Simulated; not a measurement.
# The antimonene monolayer under a gate

Aim: charge, voltage and capacitance of the antimonene monolayer in a field-effect set-up.

Program: an electronic-structure code. Level of theory: plane-wave DFT, PBE-D3(BJ), built-in PAW, in the first sound run; inputs show where later runs differ. Results are calculated unless marked as measured.

## (1) The structure

The cell holds 2 atoms: 2 Sb. Cell: a = 4.120 Å, b = 4.120 Å, c = 34.250 Å, α = 90.0°, β = 90.0°, γ = 120.0°. Vacuum lies along c.

## (2) Relaxing the slab

The starting cell is a guess, so the in-plane lattice and the atoms are relaxed first, with the slab cut off from its images along the normal.

input.yaml reads:

```yaml
crystal:
  lattice:
    - [4.12, 0.0, 0.0]
    - [-2.06, 3.5680246636, 0.0]
    - [0.0, 0.0, 34.249999999]
  atoms:
    - { symbol: Sb, position: [0.6666666667, 0.3333333333, 0.4759124088] }
    - { symbol: Sb, position: [0.3333333333, 0.6666666667, 0.5240875912] }
  periodic: [true, true, false]
kpoints:
  mp_grid: { grid: [12, 12, 1] }
hamiltonian:
  xc: pbe
  dispersion: d3bj
scf:
  occupations: { method: fermi_dirac, width: 0.05 }
  convergence: { dr2_threshold: 1.0e-09 }
relax:
  f_tol: 0.004
  max_steps: 90
  cell: {}
output:
  write_potential: true
  write_density: true
  volumetric_format: npy
```

Run with:

```
> dft run input.yaml --threads 4 --pin off --max-ram 12288MiB --backend cpu --events-out ev --progress --plain --runs-dir out
```

Numbers of over 12 decimals in the logs are rounded to 6 here.

Output:

```text
Warning: relax.cell: scf.convergence.dr2_threshold = 1e-9 eV is looser than the 1.47359501995e-10 eV advised for a relaxation that steers and ends on the stress (1e-10 eV for each atom of the cell: 2, times the square of relax.cell.stress_2d_tol = 0.05 N/m over 11.6 Å (the atoms' height at the walk's start and 5 Å past either face), 4.292e-2 GPa, over a crystal's default 0.05). What an SCF threshold leaves in a stress goes as its square root, and in the free energy as the threshold itself, and one threshold admits the most on a small cell: [figures from the program's tests cut] Set scf.convergence.dr2_threshold to 1.47359501995e-10 eV or tighter. [rest of the remark cut]
Engine: dft, aarch64-unknown-linux-gnu
Pseudopotentials: kind: paw
Pseudopotential: Sb, paw, valence charge 15, recommended cutoff 420 eV (normal), Sb.paw
Functional definition: PBE
  parameter kappa = 0.804
  parameter beta = 0.066725
  exchange = pbe_x(kappa = kappa, mu = beta*pi^2/3)
  correlation = pbe_c(beta = beta)
Crystal: 2 atoms, lattice volume = 503.484 Å³
Basis set: ecut = 420 eV, 9751 PW (Γ), exchange–correlation on 60×60×480 points (8 copies of the dense FFT grid, shifted against one another)
Bands: 19, of which v1, the nominal top of the filled ones, is band 15 counted from 1 (14 counted from 0)
Symmetry: 12 space group operations
Space group: P-3m1 (ITA 164), of the structure as read, at distance tolerance 8.0e-5 Å
k-points: 19 of 144
Non-local potential: Sb, projectors of the file, l = 0: 2, l = 1: 2, l = 2: 2, l = 3: 2
PAW form: soft (Blöchl's): semilocal exchange-correlation on the pseudo side does not see the compensation charge
PAW one-centre angular grid: Sb, 590 points (default); XC on 64 Gauss nodes
Initial density: superposition of atomic densities (neutral atoms: chi_scale 0, normalization atom), corrected by the library's trained network
Initial wavefunctions: pseudopotential atomic-orbital guess
Functional: x = pbe(κ = 0.804, μ = 0.219515), c = pbe(β = 0.066725)
SCF iter   1: F=—  HF=-12969.282665 eV  |F-HF|=—  |Δ(HF+E_count)|=         —  Δρ=6.14e-4  dr2=3.29e-3  ethr=1.77e-3  ⟨swp⟩=12.5  Hψ=2884  notcnv=0
preconditioner: auto → Resta (q_TF=auto, 1.705 Å⁻¹)  ε∞=1.4  [insulator: Δε(μ)=1.279 eV  Ē_g=7.827 eV  σ=0.050 eV  W_gap=1.00  n_scr=18 (ndim 8)  ℏωp=5.2 eV  f_vac=0.818  D(μ)=0.00/eV (n_scr^D=0)  ε∞_Penn≈1.4  vacuum switching on, ρ_ref=4.4e-3 e/Å³]
SCF iter   2: F=—  HF=-12969.281671 eV  |F-HF|=—  |Δ(HF+E_count)|=   9.94e-4  Δρ=3.62e-4  dr2=9.95e-4  ethr=1.10e-5  ⟨swp⟩=3.2  Hψ=985  notcnv=0
SCF iter   3: F=—  HF=-12969.282325 eV  |F-HF|=—  |Δ(HF+E_count)|=   6.54e-4  Δρ=1.29e-4  dr2=7.33e-5  ethr=3.32e-6  ⟨swp⟩=2.8  Hψ=771  notcnv=0
SCF iter   4: F=—  HF=-12969.282428 eV  |F-HF|=—  |Δ(HF+E_count)|=   1.02e-4  Δρ=3.72e-5  dr2=6.35e-6  ethr=2.44e-7  ⟨swp⟩=3.0  Hψ=762  notcnv=0
SCF iter   5: F=—  HF=-12969.282437 eV  |F-HF|=—  |Δ(HF+E_count)|=   9.56e-6  Δρ=1.07e-5  dr2=7.12e-7  ethr=2.12e-8  ⟨swp⟩=2.9  Hψ=727  notcnv=0
SCF iter   6: F=—  HF=-12969.282453 eV  |F-HF|=—  |Δ(HF+E_count)|=   1.63e-5  Δρ=2.45e-6  dr2=3.30e-8  ethr=2.37e-9  ⟨swp⟩=3.0  Hψ=733  notcnv=0
SCF iter   7: F=—  HF=-12969.282453 eV  |F-HF|=—  |Δ(HF+E_count)|=   2.87e-8  Δρ=3.58e-7  dr2=1.17e-9  ethr=1.10e-10  ⟨swp⟩=3.0  Hψ=763  notcnv=0
SCF iter   8: F=-12969.282453 eV  HF=-12969.282453 eV  |F-HF|=2.36e-10  |Δ(HF+E_count)|=   1.83e-9  Δρ=7.46e-8  dr2=3.78e-11  ethr=3.33e-12  ⟨swp⟩=10.9  Hψ=2280  notcnv=0
SCF 1 converged in 8 iterations: F = -12969.282453 eV  dr2 = 3.78e-11
  greatest PAW one-centre occupation: 0.996 electrons in one spin orbital (limit 2), on the Sb atom at site 1 (counted from 0), in its partial waves of l = 2
relax step   1: F+E_penalty+E_count = -12969.28245339 eV  Δ(F+E_penalty+E_count) = +0.000e0 eV  max|allowed force component| = 1.606e-1 eV/Å  Δτ_max = 0.0000 Å  P = -0.632 N/m  Ω = 503.484 Å³  fix = [c, alpha, beta]  reactions: c -0.000 N/m  (8 SCF iters, accepted)
Crystal: 2 atoms, lattice volume = 497.962 Å³
Basis set: ecut = 420 eV, 9655 PW (Γ), exchange–correlation on 60×60×480 points (8 copies of the dense FFT grid, shifted against one another)
Initial density: handed on by an earlier stage of this run
Initial wavefunctions: those handed on with the density
iter 1 solved again at ethr=6.00e-6 eV; its pass at ethr=3.10e-3 eV (dr2=1.80e-3 eV) is discarded
SCF iter   1: F=—  HF=-12969.284029 eV  |F-HF|=—  |Δ(HF+E_count)|=         —  Δρ=4.42e-4  dr2=1.57e-3  ethr=6.00e-6  ⟨swp⟩=2.6  Hψ=2651  notcnv=0
preconditioner: auto → Resta (q_TF=auto, 1.708 Å⁻¹)  ε∞=1.4  [insulator: Δε(μ)=1.345 eV  Ē_g=7.950 eV  σ=0.050 eV  W_gap=1.00  n_scr=18 (ndim 8)  ℏωp=5.3 eV  f_vac=0.818  D(μ)=0.00/eV (n_scr^D=0)  ε∞_Penn≈1.4  vacuum switching on, ρ_ref=4.6e-3 e/Å³]
SCF iter   2: F=—  HF=-12969.283579 eV  |F-HF|=—  |Δ(HF+E_count)|=   4.51e-4  Δρ=2.32e-4  dr2=1.92e-4  ethr=5.23e-6  ⟨swp⟩=3.2  Hψ=704  notcnv=0
SCF iter   3: F=—  HF=-12969.283549 eV  |F-HF|=—  |Δ(HF+E_count)|=   2.99e-5  Δρ=5.58e-5  dr2=1.60e-5  ethr=6.40e-7  ⟨swp⟩=2.9  Hψ=693  notcnv=0
SCF iter   4: F=—  HF=-12969.283552 eV  |F-HF|=—  |Δ(HF+E_count)|=   3.17e-6  Δρ=1.16e-5  dr2=5.75e-7  ethr=5.33e-8  ⟨swp⟩=3.8  Hψ=740  notcnv=0
SCF iter   5: F=—  HF=-12969.283571 eV  |F-HF|=—  |Δ(HF+E_count)|=   1.88e-5  Δρ=2.13e-6  dr2=2.16e-8  ethr=1.92e-9  ⟨swp⟩=3.6  Hψ=751  notcnv=0
SCF iter   6: F=—  HF=-12969.283571 eV  |F-HF|=—  |Δ(HF+E_count)|=   1.64e-8  Δρ=5.67e-7  dr2=1.03e-9  ethr=7.20e-11  ⟨swp⟩=2.8  Hψ=706  notcnv=0
SCF iter   7: F=-12969.283571 eV  HF=-12969.283571 eV  |F-HF|=4.37e-11  |Δ(HF+E_count)|=   1.77e-9  Δρ=8.16e-8  dr2=2.58e-11  ethr=3.33e-12  ⟨swp⟩=11.4  Hψ=2429  notcnv=0
SCF 2 converged in 7 iterations: F = -12969.283571 eV  dr2 = 2.58e-11
relax step   2: F+E_penalty+E_count = -12969.28357068 eV  Δ(F+E_penalty+E_count) = -1.117e-3 eV  max|allowed force component| = 2.883e-1 eV/Å  Δτ_max = 0.0208 Å  P = -0.054 N/m  Ω = 497.962 Å³  energy of the carried Pulay correction = +1.332e-4 eV  fix = [c, alpha, beta]  reactions: c -0.000 N/m  (7 SCF iters, accepted)
Crystal: 2 atoms, lattice volume = 494.703 Å³
iter 1 solved again at ethr=3.72e-6 eV; its pass at ethr=3.10e-3 eV (dr2=1.12e-3 eV) is discarded
SCF iter   1: F=—  HF=-12969.289924 eV  |F-HF|=—  |Δ(HF+E_count)|=         —  Δρ=3.46e-4  dr2=1.24e-3  ethr=3.72e-6  ⟨swp⟩=3.0  Hψ=2542  notcnv=0
preconditioner: auto → Resta (q_TF=auto, 1.710 Å⁻¹)  ε∞=1.4  [insulator: Δε(μ)=1.240 eV  Ē_g=7.919 eV  σ=0.050 eV  W_gap=1.00  n_scr=18 (ndim 8)  ℏωp=5.3 eV  f_vac=0.816  D(μ)=0.00/eV (n_scr^D=0)  ε∞_Penn≈1.4  vacuum switching on, ρ_ref=4.5e-3 e/Å³]
SCF iter   2: F=—  HF=-12969.289521 eV  |F-HF|=—  |Δ(HF+E_count)|=   4.04e-4  Δρ=1.84e-4  dr2=9.38e-5  ethr=3.72e-6  ⟨swp⟩=3.9  Hψ=754  notcnv=0
SCF iter   3: F=—  HF=-12969.289499 eV  |F-HF|=—  |Δ(HF+E_count)|=   2.11e-5  Δρ=6.28e-5  dr2=1.21e-5  ethr=3.13e-7  ⟨swp⟩=2.9  Hψ=677  notcnv=0
SCF iter   4: F=—  HF=-12969.289499 eV  |F-HF|=—  |Δ(HF+E_count)|=   4.74e-7  Δρ=8.88e-6  dr2=3.21e-7  ethr=4.05e-8  ⟨swp⟩=2.1  Hψ=466  notcnv=0
SCF iter   5: F=—  HF=-12969.289516 eV  |F-HF|=—  |Δ(HF+E_count)|=   1.68e-5  Δρ=9.58e-7  dr2=1.34e-8  ethr=1.07e-9  ⟨swp⟩=2.9  Hψ=726  notcnv=0
SCF iter   6: F=-12969.289516 eV  HF=-12969.289516 eV  |F-HF|=3.31e-10  |Δ(HF+E_count)|=   1.91e-9  Δρ=3.99e-7  dr2=4.25e-10  ethr=3.33e-12  ⟨swp⟩=12.3  Hψ=2622  notcnv=0
SCF 3 converged in 6 iterations: F = -12969.289516 eV  dr2 = 4.25e-10
relax step   3: F+E_penalty+E_count = -12969.28951572 eV  Δ(F+E_penalty+E_count) = -5.945e-3 eV  max|allowed force component| = 2.878e-2 eV/Å  Δτ_max = 0.0166 Å  P = -0.144 N/m  Ω = 494.703 Å³  energy of the carried Pulay correction = +2.125e-4 eV  fix = [c, alpha, beta]  reactions: c -0.000 N/m  (6 SCF iters, accepted)
[...]
relax step   4: F+E_penalty+E_count = -12969.29024641 eV  Δ(F+E_penalty+E_count) = -7.307e-4 eV  max|allowed force component| = 8.753e-3 eV/Å  Δτ_max = 0.0045 Å  P = -0.042 N/m  Ω = 491.425 Å³  energy of the carried Pulay correction = +2.928e-4 eV  fix = [c, alpha, beta]  reactions: c -0.000 N/m  (6 SCF iters, accepted)
[...]
relax step   5: F+E_penalty+E_count = -12969.29029678 eV  Δ(F+E_penalty+E_count) = -5.036e-5 eV  max|allowed force component| = 7.893e-4 eV/Å  Δτ_max = 0.0002 Å  P = -0.003 N/m  Ω = 490.643 Å³  energy of the carried Pulay correction = +3.120e-4 eV  fix = [c, alpha, beta]  reactions: c -0.000 N/m  (4 SCF iters, accepted)
Initial wavefunctions: pseudopotential atomic-orbital guess (no wavefunctions were taken with the density)
iter 1 solved again at ethr=1.42e-6 eV; its pass at ethr=3.10e-3 eV (dr2=4.25e-4 eV) is discarded
SCF iter   1: F=—  HF=-12969.289948 eV  |F-HF|=—  |Δ(HF+E_count)|=         —  Δρ=8.77e-6  dr2=4.70e-8  ethr=1.42e-6  ⟨swp⟩=4.6  Hψ=4144  notcnv=0
eigensolver tolerance schedule: the retry pair's looser diagonalisation over-reported the residual by 9033.22 of it (diagonalisation noise at an unbounded share of the residual, at the tolerance the schedule requests for it); recorded, not acted on — ethr = c·dr2/N_el stays at c = 1.0e-1
preconditioner: auto → Resta (q_TF=auto, 1.712 Å⁻¹)  ε∞=1.4  [insulator: Δε(μ)=1.175 eV  Ē_g=7.924 eV  σ=0.050 eV  W_gap=1.00  n_scr=18 (ndim 8)  ℏωp=5.3 eV  f_vac=0.816  D(μ)=0.00/eV (n_scr^D=0)  ε∞_Penn≈1.4  vacuum switching on, ρ_ref=4.6e-3 e/Å³]
SCF iter   2: F=—  HF=-12969.289967 eV  |F-HF|=—  |Δ(HF+E_count)|=   1.90e-5  Δρ=4.64e-6  dr2=1.42e-8  ethr=1.57e-10  ⟨swp⟩=5.2  Hψ=1108  notcnv=0
SCF iter   3: F=—  HF=-12969.289967 eV  |F-HF|=—  |Δ(HF+E_count)|=   4.53e-8  Δρ=8.02e-7  dr2=2.47e-9  ethr=4.75e-11  ⟨swp⟩=2.7  Hψ=667  notcnv=0
SCF iter   4: F=-12969.289967 eV  HF=-12969.289967 eV  |F-HF|=1.66e-10  |Δ(HF+E_count)|=  9.66e-10  Δρ=2.46e-7  dr2=1.39e-10  ethr=3.33e-12  ⟨swp⟩=17.5  Hψ=3131  notcnv=0
SCF 6 converged in 4 iterations: F = -12969.289967 eV  dr2 = 1.39e-10
relax step   6: F+E_penalty+E_count = -12969.28996665 eV  Δ(F+E_penalty+E_count) = +3.301e-4 eV  max|allowed force component| = 7.153e-4 eV/Å  Δτ_max = 0.0000 Å  P = -0.002 N/m  Ω = 490.643 Å³  fix = [c, alpha, beta]  reactions: c -0.000 N/m  stress off target by 1.96e-3 N/m on what of the cell is left free  SCF on the basis re-selected at this cell (its energy is not comparable with the rows above)  (4 SCF iters)
basis re-selected at this cell: Δ(F+E_penalty+E_count) = +3.301e-4 eV, ΔP = +0.001 N/m vs the last step (what re-selecting the basis moved, of the pressure what is left beyond the Pulay correction that the steps carried, after the strain that the cell walked since its last selection, with what the two solves' SCF thresholds leave and, on support functions, any second-order correction that the steps lacked; it is no m [...]
SCF converged after 4 iterations
Free energy (F): -12969.289967 eV
Harris-Foulkes:  -12969.289967 eV  (|F-HF|=1.66e-10)
Internal energy: -12969.289966 eV  (E = F + TS)
E sigma→0 (E₀):  -12969.289966 eV
Entropy (-TS):   -0.000001 eV (-0.000 meV/atom)
Fermi energy:    -4.134718 eV
--- Per-component energies (eV) ---
  E_band       = -757.497784
  E_kinetic    = 412.964947
  E_local      = -45684.554567  (includes V_loc(G=0)·N_el)
  E_nonlocal   = 724.320867
  E_hartree    = 22484.778082
  E_xc         = -275.933369
  E_vxc        = -191.066718  (∫ρ·V_xc dr)
  E_paw        = -9150.587544  (= ΣΔE_a)
  E_vpaw       = -988.719344  (= ΣTr[D̂ρ^β])
  E_aug_tail   = -0.000003  (compensation charges beyond the density's cutoff)
  E_ewald      = 18520.194978
  E_disp       = -0.473357  (pairwise vdW)
  E_smearing   = -0.000001  (= −TS)
  E_closure    = -0.000000  (closes the sum)
  Σ components = -12969.289967   (vs F -12969.289967, Δ=0.00e0)
--- Forces (eV/Å), atoms counted from 1 ---
  atom   1  Sb     0.00000000     0.00000000     0.00071526
  atom   2  Sb     0.00000000     0.00000000    -0.00071526
  max |Σ_I F_I| component: 2.17e-19 eV/Å
--- 2D stress c σ (N/m, compression-positive) ---
       -0.001957       0.000000      -0.000000
        0.000000      -0.001957      -0.000000
       -0.000000      -0.000000      -0.000000
  P = ½ c Tr σ = -0.0020 N/m
--- Band table (eV; the first three rows and the last of 19) ---
  k-point 0: bands = [... 11 lower, -11.1811, -5.5094, -4.6929, -4.6929, -3.0280, -1.9088, -1.9088, -0.5437]
  k-point 1: bands = [... 11 lower, -11.1709, -5.4736, -5.4405, -4.8716, -2.5622, -1.9873, -1.7413, -0.4340]
  k-point 2: bands = [... 11 lower, -11.1739, -6.5631, -5.3956, -5.2661, -2.9512, -1.4250, -1.3765, -0.1789]
  k-point 18: bands = [... 11 lower, -13.2789, -8.3764, -6.6493, -6.6493, -3.3739, -1.2021, -1.2021, 1.8355]
  the weakly bound empty levels are not read free of the cell's end (no_gap_told)
--- Relaxed structure (5 steps of the walk, 5 accepted, 1 SCFs on fresh bases) ---
  F+E_penalty+E_count = -12969.28996665 eV   max|allowed force component| = 7.153e-4 eV/Å   (the final SCF, on the basis selected at the relaxed cell)
  cell:  # Å, volume = 490.6427 Å³
    - [4.067121, 0, 0]
    - [-2.033560, 3.522230, 0]
    - [0, 0, 34.249999999]
  atoms:
    - { symbol: Sb, position: [0.666667, 0.333333, 0.475898] }
    - { symbol: Sb, position: [0.333333, 0.666667, 0.524102] }
```

Elapsed: 14 s, on 4 threads of Arm Neoverse V1, shared host; peak memory 0.82 GiB; 54 s of CPU time.

Relaxation path:

| step | energy less that of the first step (eV) | largest force component (eV/Å) | volume (Å³) |
| --- | --- | --- | --- |
| 1 | 0.0000 | 0.1606 | 503.48 |
| 2 | -0.0011 | 0.2883 | 497.96 |
| 3 | -0.0071 | 0.0288 | 494.70 |
| 4 | -0.0078 | 0.0088 | 491.43 |
| 5 | -0.0078 | 0.0008 | 490.64 |
| 6* | -0.0075 | 0.0007 | 490.64 |

Relaxation steps marked * repeat the geometry before them on a plane-wave basis chosen anew for their cell, so energy and pressure can jump there.

The run keeps the 12 symmetry operations that it works with, so distortions that break them were not tested.

| cell as run | before | after | change |
| --- | --- | --- | --- |
| a (Å) | 4.120 | 4.067 | -1.3 % |
| b (Å) | 4.120 | 4.067 | -1.3 % |

The relaxed structure:

```
Sb
1.0
     4.06712    0.00000    0.00000
    -2.03356    3.52223    0.00000
     0.00000    0.00000   34.25000
Sb
2
Direct
  0.66667 0.33333 0.47590
  0.33333 0.66667 0.52410
```

The lattice constant a goes from 4.120 to 4.067 Å.

(Part 1 of 4 ends here.)

[Logs are printed without paths, hosts, clocks, repeated set-up lines and the standing remarks that a program may print on its own settings, such as how far it seeks lower states.]

[Hosts, paths, dates, database ids (printed as entryN), source tags and the programs' standing remarks are cut or masked in the printed files.]

[Maps of the electrostatic potential energy from the program leave out the sawtooth potential of an applied field or a dipole correction, so their vacuum need not be flat; planar profiles and work functions include it.]
